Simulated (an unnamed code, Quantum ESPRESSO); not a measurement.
# Hf2CS2 MXene, 1 layer in a field-effect set-up, part 2 of 8

Wanted: induced charge and band edges of Hf2CS2 MXene, 1 layer beside a charged plate.

Quantum ESPRESSO 7.5; plane-wave DFT, PBE, GBRV ultrasoft pseudopotentials; geometry by the unnamed code with PAW datasets.

So far: The structure; Relaxation with the unnamed code.

### Step 3. Self-consistent run: neutral sheet, no gate

The neutral sheet is the reference for densities and bands.

Level of this step: plane-wave DFT, PBE, GBRV ultrasoft pseudopotentials (Quantum ESPRESSO 7.5).

Input file g0.in:

```
&control
  prefix = 'g0'
  outdir = './out'
  pseudo_dir = './pseudo'
  calculation = 'scf'
  tprnfor = .true.
  tefield = .true.
  dipfield = .true.
/
&system
  ibrav = 0
  nat = 5
  ntyp = 3
  ecutwfc = 40
  ecutrho = 200
  occupations = 'smearing'
  smearing = 'fd'
  degauss = 0.004
  edir = 3
  emaxpos = 0.193526
  eopreg = 0.01
  eamp = 0.0
  nbnd = 26
/
&electrons
  conv_thr = 1e-07
  mixing_beta = 0.4
  electron_maxstep = 120
  mixing_mode = 'local-TF'
/
ATOMIC_SPECIES
  S   32.0600  s_pbe_v1.4.uspp.F.UPF
  Hf  178.4900  hf_pbe_v1.uspp.F.UPF
  C   12.0110  c_pbe_v1.2.uspp.F.UPF
CELL_PARAMETERS angstrom
  3.43759458610820 0.00000000000000 -0.00000000000000
  -1.71879729305410 2.97704423948155 -0.00000000000000
  -0.00000000000000 -0.00000000000000 28.22029853050000
ATOMIC_POSITIONS crystal
  S   0.333333333333 0.666666666667 0.398023980849
  Hf  0.666666666667 0.333333333333 0.453102098691
  C   -0.000000000000 -0.000000000000 0.499999999186
  Hf  0.333333333333 0.666666666667 0.546897901573
  S   0.666666666667 0.333333333333 0.601976019701
K_POINTS automatic
  12 12 1 0 0 0
```

On the command line:

```sh
$ OMP_NUM_THREADS=1 mpirun -n 4 pw.x -nk 4 -in g0.in > g0.out
```

Log:

```text
Program PWSCF v.7.5 starts
[citation notice left out]

     Parallel version (MPI & OpenMP), running on       4 processor cores
     Number of MPI processes:                 4
     Threads/MPI process:                     1

     MPI processes distributed on     1 nodes
[...]
Current dimensions of program PWSCF are:
     Max number of different atomic species (ntypx) = 10
     Max number of k-points (npk) =  40000
     Max angular momentum in pseudopotentials (lmaxx) =  4
     Presently no symmetry can be used with electric field

     K-points division:     npool     =       4
     Subspace diagonalization in iterative solution of the eigenvalue problem:
     a serial algorithm will be used

     G-vector sticks info
     --------------------
     sticks:   dense  smooth     PW     G-vecs:    dense   smooth      PW
     Sum         583     463    151                93235    66485   12777

     Using Slab Decomposition

     bravais-lattice index     =            0
     lattice parameter (alat)  =       6.4961  a.u.
     unit-cell volume          =    1948.9386 (a.u.)^3
     number of atoms/cell      =            5
     number of atomic types    =            3
     number of electrons       =        40.00
     number of Kohn-Sham states=           26
     kinetic-energy cutoff     =      40.0000  Ry
     charge density cutoff     =     200.0000  Ry
     scf convergence threshold =      1.0E-07
     mixing beta               =       0.4000
     number of iterations used =            8  local-TF  mixing
     Exchange-correlation= SLA  PW   PBE  PBE
                           (   1   4   3   4   0   0   0)

     celldm(1)=   6.496112  celldm(2)=   0.000000  celldm(3)=   0.000000
     celldm(4)=   0.000000  celldm(5)=   0.000000  celldm(6)=   0.000000

     crystal axes: (cart. coord. in units of alat)
               a(1) = (   1.000000   0.000000  -0.000000 )
               a(2) = (  -0.500000   0.866025  -0.000000 )
               a(3) = (  -0.000000  -0.000000   8.209316 )

     reciprocal axes: (cart. coord. in units 2 pi/alat)
               b(1) = (  1.000000  0.577350  0.000000 )
               b(2) = (  0.000000  1.154701  0.000000 )
               b(3) = (  0.000000  0.000000  0.121813 )

     PseudoPot. # 1 for S  read from file:
     ./pseudo/s_pbe_v1.4.uspp.F.UPF
     Pseudo is Ultrasoft + core correction, Zval =  6.0
     Generated by new atomic code, or converted to UPF format
     Using radial grid of  907 points,  6 beta functions with:
                l(1) =   0
                l(2) =   0
                l(3) =   1
                l(4) =   1
                l(5) =   2
                l(6) =   2
     Q(r) pseudized with  8 coefficients,  rinner =    1.300   1.300   1.300
                                                       1.300   1.300

     PseudoPot. # 2 for Hf read from file:
     ./pseudo/hf_pbe_v1.uspp.F.UPF
     Pseudo is Ultrasoft + core correction, Zval = 12.0
     Generated by new atomic code, or converted to UPF format
     Using radial grid of  921 points,  8 beta functions with:
                l(1) =   0
                l(2) =   0
                l(3) =   0
                l(4) =   1
                l(5) =   1
                l(6) =   2
                l(7) =   2
                l(8) =   3
     Q(r) pseudized with  6 coefficients,  rinner =    1.200   1.200   1.200
                                                       1.200   1.200   1.200
                                                       1.200

     PseudoPot. # 3 for C  read from file:
     ./pseudo/c_pbe_v1.2.uspp.F.UPF
     Pseudo is Ultrasoft + core correction, Zval =  4.0
     Generated by new atomic code, or converted to UPF format
     Using radial grid of  721 points,  4 beta functions with:
                l(1) =   0
                l(2) =   0
                l(3) =   1
                l(4) =   1
     Q(r) pseudized with  8 coefficients,  rinner =    1.100   1.100   1.100

     atomic species   valence    mass     pseudopotential
     S                 6.00    32.06000     S ( 1.00)
     Hf               12.00   178.49000     Hf( 1.00)
     C                 4.00    12.01100     C ( 1.00)

     No symmetry found

   Cartesian axes

     site n.     atom                  positions (alat units)
         1        S      tau(   1) = (  -0.0000000   0.5773503   3.2675044  )
         2        Hf     tau(   2) = (   0.5000000   0.2886751   3.7196581  )
         3        C      tau(   3) = (   0.0000000  -0.0000000   4.1046577  )
         4        Hf     tau(   4) = (  -0.0000000   0.5773503   4.4896574  )
         5        S      tau(   5) = (   0.5000000   0.2886751   4.9418111  )

     number of k points=    74  Fermi-Dirac smearing, width (Ry)=  0.0040
                       cart. coord. in units 2pi/alat
        k(    1) = (   0.0000000   0.0000000   0.0000000), wk =   0.0138889
        k(    2) = (   0.0000000   0.0962250   0.0000000), wk =   0.0277778
        k(    3) = (   0.0000000   0.1924501   0.0000000), wk =   0.0277778
        k(    4) = (   0.0000000   0.2886751   0.0000000), wk =   0.0277778
        k(    5) = (   0.0000000   0.3849002   0.0000000), wk =   0.0277778
        k(    6) = (   0.0000000   0.4811252   0.0000000), wk =   0.0277778
        k(    7) = (   0.0000000  -0.5773503   0.0000000), wk =   0.0138889
        k(    8) = (   0.0833333   0.0481125   0.0000000), wk =   0.0277778
        k(    9) = (   0.0833333   0.1443376   0.0000000), wk =   0.0277778
        k(   10) = (   0.0833333   0.2405626   0.0000000), wk =   0.0277778
[...]
k(   74) = (  -0.5000000  -0.8660254   0.0000000), wk =   0.0138889

     Dense  grid:    93235 G-vectors     FFT dimensions: (  30,  30, 243)

     Smooth grid:    66485 G-vectors     FFT dimensions: (  27,  27, 216)

     Check: negative core charge=   -0.000014

     Initial potential from superposition of free atoms

     starting charge      35.9999, renormalised to      40.0000

     negative rho (up, down):  2.322E-01 0.000E+00

     Adding external electric field

     Computed dipole along edir(3) :
        Dipole                0.0000 Ry au,          0.0000 Debye
        Dipole field          0.0000 Ry au,

        Potential amp.       -0.0000 Ry
        Total length         52.7953 bohr

     Starting wfcs are   38 randomized atomic wfcs

[...]
total energy              =    -378.06943839 Ry
     estimated scf accuracy    <       0.00486125 Ry

     iteration # 13     ecut=    40.00 Ry     beta= 0.40
[...]
negative rho (up, down):  2.377E-01 0.000E+00

[...]
Dipole               -0.1415 Ry au,         -0.3596 Debye
[...]
total energy              =    -378.06884412 Ry
     estimated scf accuracy    <       0.00246868 Ry

     iteration # 14     ecut=    40.00 Ry     beta= 0.40
[...]
negative rho (up, down):  2.339E-01 0.000E+00

[...]
Dipole               -0.1412 Ry au,         -0.3588 Debye
[...]
total energy              =    -378.06868752 Ry
     estimated scf accuracy    <       0.00118244 Ry

[...]
iteration # 19     ecut=    40.00 Ry     beta= 0.40
[...]
negative rho (up, down):  2.232E-01 0.000E+00

[...]
Dipole               -0.0229 Ry au,         -0.0583 Debye
[...]
total energy              =    -378.06801923 Ry
     estimated scf accuracy    <       0.00014463 Ry

     iteration # 20     ecut=    40.00 Ry     beta= 0.40
[...]
negative rho (up, down):  2.222E-01 0.000E+00

[...]
Dipole               -0.0137 Ry au,         -0.0348 Debye
[...]
total energy              =    -378.06801292 Ry
     estimated scf accuracy    <       0.00004880 Ry

     iteration # 21     ecut=    40.00 Ry     beta= 0.40
[...]
negative rho (up, down):  2.215E-01 0.000E+00

[...]
Dipole               -0.0104 Ry au,         -0.0265 Debye
[...]
total energy              =    -378.06801077 Ry
     estimated scf accuracy    <       0.00001895 Ry

     iteration # 22     ecut=    40.00 Ry     beta= 0.40
[...]
negative rho (up, down):  2.215E-01 0.000E+00

[...]
Dipole               -0.0091 Ry au,         -0.0232 Debye
[...]
total energy              =    -378.06801054 Ry
     estimated scf accuracy    <       0.00000789 Ry

     iteration # 23     ecut=    40.00 Ry     beta= 0.40
[...]
negative rho (up, down):  2.217E-01 0.000E+00

[...]
Dipole               -0.0037 Ry au,         -0.0095 Debye
[...]
total energy              =    -378.06800835 Ry
     estimated scf accuracy    <       0.00000404 Ry

     iteration # 24     ecut=    40.00 Ry     beta= 0.40
[...]
negative rho (up, down):  2.217E-01 0.000E+00

[...]
Dipole               -0.0016 Ry au,         -0.0041 Debye
[...]
total energy              =    -378.06800835 Ry
     estimated scf accuracy    <       0.00000066 Ry

     iteration # 25     ecut=    40.00 Ry     beta= 0.40
[...]
negative rho (up, down):  2.217E-01 0.000E+00

[...]
Dipole               -0.0013 Ry au,         -0.0034 Debye
[...]
total energy              =    -378.06800844 Ry
     estimated scf accuracy    <       0.00000017 Ry

     iteration # 26     ecut=    40.00 Ry     beta= 0.40
[...]
negative rho (up, down):  2.217E-01 0.000E+00

[...]
Dipole                0.0002 Ry au,          0.0005 Debye
[...]
End of self-consistent calculation

          k = 0.0000 0.0000 0.0000 (  8447 PWs)   bands (ev):

   -62.7104 -62.6926 -31.5701 -31.2854 -31.2649 -31.2649 -31.2270 -31.2270
   -14.0777 -13.7219 -11.2058  -6.2672  -4.0458  -3.8504  -3.8504  -2.4285
    -2.4285  -1.7380  -0.7298  -0.7298   0.4749   0.4749   0.7774   2.2648
     2.3082   2.3082

          k = 0.0000 0.0962 0.0000 (  8415 PWs)   bands (ev):

   -62.7092 -62.6919 -31.5630 -31.3108 -31.2720 -31.2627 -31.2474 -31.2300
   -13.9858 -13.6628 -11.1974  -6.1354  -4.4237  -3.7971  -3.4552  -2.9329
    -2.4374  -1.5358  -1.4390  -1.0706   0.3775   0.8126   1.0634   2.2304
     2.4425   2.5640

          k = 0.0000 0.1925 0.0000 (  8369 PWs)   bands (ev):

   -62.7058 -62.6901 -31.5444 -31.3730 -31.3044 -31.2905 -31.2608 -31.2389
   -13.7339 -13.4994 -11.1657  -5.7702  -4.7559  -3.7158  -3.6727  -3.0665
    -2.6768  -2.4941  -1.5715  -1.5537  -0.1077   1.3158   1.5657   2.1611
     2.9109   3.0459

          k = 0.0000 0.2887 0.0000 (  8347 PWs)   bands (ev):

   -62.7010 -62.6877 -31.5269 -31.4541 -31.3693 -31.3144 -31.2645 -31.2524
   -13.3929 -13.2722 -11.0841  -5.3855  -4.8442  -4.3379  -3.8585  -3.5858
    -2.9466  -2.6147  -1.9046  -1.8320  -0.6246   1.8574   2.0112   2.0512
     3.3741   3.5204

          k = 0.0000 0.3849 0.0000 (  8329 PWs)   bands (ev):

   -62.6960 -62.6857 -31.5529 -31.5185 -31.3999 -31.3375 -31.2729 -31.2666
   -13.0687 -13.0438 -10.9108  -5.6948  -4.8386  -4.5569  -4.2347  -3.6366
    -3.2221  -2.7086  -2.1538  -1.8936  -1.0328   1.8196   2.5276   2.5822
     3.7841   3.8278

          k = 0.0000 0.4811 0.0000 (  8284 PWs)   bands (ev):

   -62.6919 -62.6845 -31.6066 -31.5579 -31.3876 -31.3540 -31.2846 -31.2773
   -12.8918 -12.8431 -10.6691  -6.3304  -5.1996  -4.3941  -3.8386  -3.7470
    -3.6028  -2.7587  -2.2885  -1.8492  -1.2586   1.6835   3.1933   3.2278
     3.9530   4.2830

[...]
the Fermi energy is    -1.1946 ev

!    total energy              =    -378.06800844 Ry
     estimated scf accuracy    <       0.00000004 Ry
     smearing contrib. (-TS)   =      -0.00045386 Ry
     internal energy E=F+TS    =    -378.06755458 Ry

     The total energy is F=E-TS. E is the sum of the following terms:
     one-electron contribution =   -2866.56137416 Ry
     hartree contribution      =    1432.33259253 Ry
     xc contribution           =    -172.04924233 Ry
     ewald contribution        =    1228.21046939 Ry
     electric field correction =       0.00000000 Ry

     convergence has been achieved in  26 iterations

     negative rho (up, down):  2.217E-01 0.000E+00

     Forces acting on atoms (cartesian axes, Ry/au):

     atom    1 type  1   force =    -0.00000008   -0.00000014    0.00082395
     atom    2 type  2   force =    -0.00000011    0.00000033   -0.00143707
     atom    3 type  3   force =    -0.00000018    0.00000027    0.00001175
     atom    4 type  2   force =     0.00000024   -0.00000066    0.00143186
     atom    5 type  1   force =     0.00000013    0.00000021   -0.00083050

     Total force =     0.002342     Total SCF correction =     0.000171

[...]
=------------------------------------------------------------------------------=
   JOB DONE.
=------------------------------------------------------------------------------=
```

Read from the output:

```
free energy                          : -5143.8773 eV
energy at zero smearing              : -5143.8742 eV
Fermi energy                         : -1.195 eV
dipole along the normal              : 1.04e-4 e·Å
valence top, on the run's zero       : -0.7298 eV
conduction bottom, on the run's zero : -1.317 eV
```

By band count these two levels touch or overlap: there is no gap, and they are no band edges.

The run needed 26 iterations to bring the estimated error under 1e-07 Ry.

### Step 4. Valence density

The density shows how far the electrons spill into the vacuum.

Input file g0.rho.in:

```
&inputpp
  prefix = 'g0'
  outdir = './out'
  filplot = 'g0.rho.dat'
  plot_num = 0
/
```

On the command line:

```sh
$ OMP_NUM_THREADS=1 mpirun -n 4 pp.x -in g0.rho.in > g0.rho.out
```

Log:

```text
[banner, memory and clock lines left out]
Program POST-PROC v.7.5 starts

          URL

     ./out/g0.save/

     IMPORTANT: XC functional enforced from input :
     Exchange-correlation= PBE
                           (   1   4   3   4   0   0   0)
     Any further DFT definition will be discarded
     Please, verify this is what you really want

     Check: negative core charge=   -0.000014

     negative rho (up, down):  2.217E-01 0.000E+00

     Adding external electric field

     Computed dipole along edir(3) :
        Dipole                0.0002 Ry au,          0.0005 Debye
        Dipole field          0.0000 Ry au,

        Potential amp.       -0.0001 Ry
        Total length         52.7953 bohr

     Calling punch_plot, plot_num =   0
     Writing data to file  g0.rho.dat
     Message from routine chdens:
     namelist plot not found or invalid, exiting
```

This step gave:

* electrons by integration: 40.00 e

The valence density, planar mean oscillates, so the rows of the table below give means over windows of 0.46 Å about each position, cut where the curve ends. Its maxima inside the range that stand out by 2 % of the span (Å: e/Å³): 12.54: 0.828, 13.01: 0.828, 15.21: 0.828, 15.68: 0.828. Its minima: 12.77: 0.762, 13.70: 0.429, 15.45: 0.762.

Mean over planes. Table of valence density, planar mean by z; means over each step:

```csv
z (Å),"valence density, planar mean (e/Å³)"
7.59,2.8e-5
8.05,1.1e-4
8.51,4.7e-4
8.97,0.00201
9.43,0.00880
9.89,0.0386
10.35,0.146
10.81,0.317
11.27,0.400
11.73,0.420
12.19,0.579
12.65,0.793
13.11,0.769
13.57,0.477
14.03,0.442
14.49,0.442
14.95,0.676
15.41,0.793
15.87,0.700
16.33,0.434
16.79,0.412
17.25,0.354
17.71,0.209
18.17,0.0639
18.63,0.0149
19.09,0.00337
19.55,7.8e-4
20.01,1.9e-4
20.47,4.6e-5
```

Valence density in the ca plane at fractional y = 0.333, with atoms of Hf and S within 0.2 Å of it. It is the smooth field of the valence electrons, not physical close to the nuclei.

Values in e/Å³, 5 rows by 16 columns, each cell a mean:
```
0.0 0.0 0.0 0.0 0.0 0.0 0.1 0.2 1.5 1.4 0.2 0.2 0.7 0.8 0.1 0.0
0.0 0.0 0.0 0.0 0.0 0.0 0.0 0.2 2.1 2.1 0.2 0.2 0.8 0.9 0.2 0.0
0.0 0.0 0.0 0.0 0.0 0.0 0.1 0.2 1.5 1.4 0.2 0.2 0.7 0.8 0.1 0.0
0.0 0.0 0.0 0.0 0.0 0.0 0.1 0.4 0.3 0.3 0.4 0.4 0.3 0.2 0.0 0.0
0.0 0.0 0.0 0.0 0.0 0.0 0.1 0.4 0.2 0.3 0.4 0.4 0.2 0.2 0.0 0.0
```
Columns run along c (16.0 Å, from fractional 0.14 to 0.71 of the cell), rows up along a (3.4 Å). Atoms in or near the plane, at fractional coordinates: Hf at (0.45, 0.67), S at (0.60, 0.67).

### Step 5. Electrostatic potential

The neutral sheet's potential is written as the reference.

Input file g0.pot.in:

```
&inputpp
  prefix = 'g0'
  outdir = './out'
  filplot = 'g0.pot.dat'
  plot_num = 11
/
```

On the command line:

```sh
$ OMP_NUM_THREADS=1 mpirun -n 4 pp.x -in g0.pot.in > g0.pot.out
```

(Continued in part 3 of 8.)

[Logs are printed without paths, hosts, clocks, repeated set-up lines and the standing remarks that a program may print on its own settings, such as how far it seeks lower states.]

[Hosts, paths, dates, database ids (printed as entryN), source tags and the programs' standing remarks are cut or masked in the printed files.]

[Maps of the electrostatic potential energy from the unnamed code leave out the sawtooth potential of an applied field or a dipole correction, so their vacuum need not be flat; planar profiles and work functions include it.]
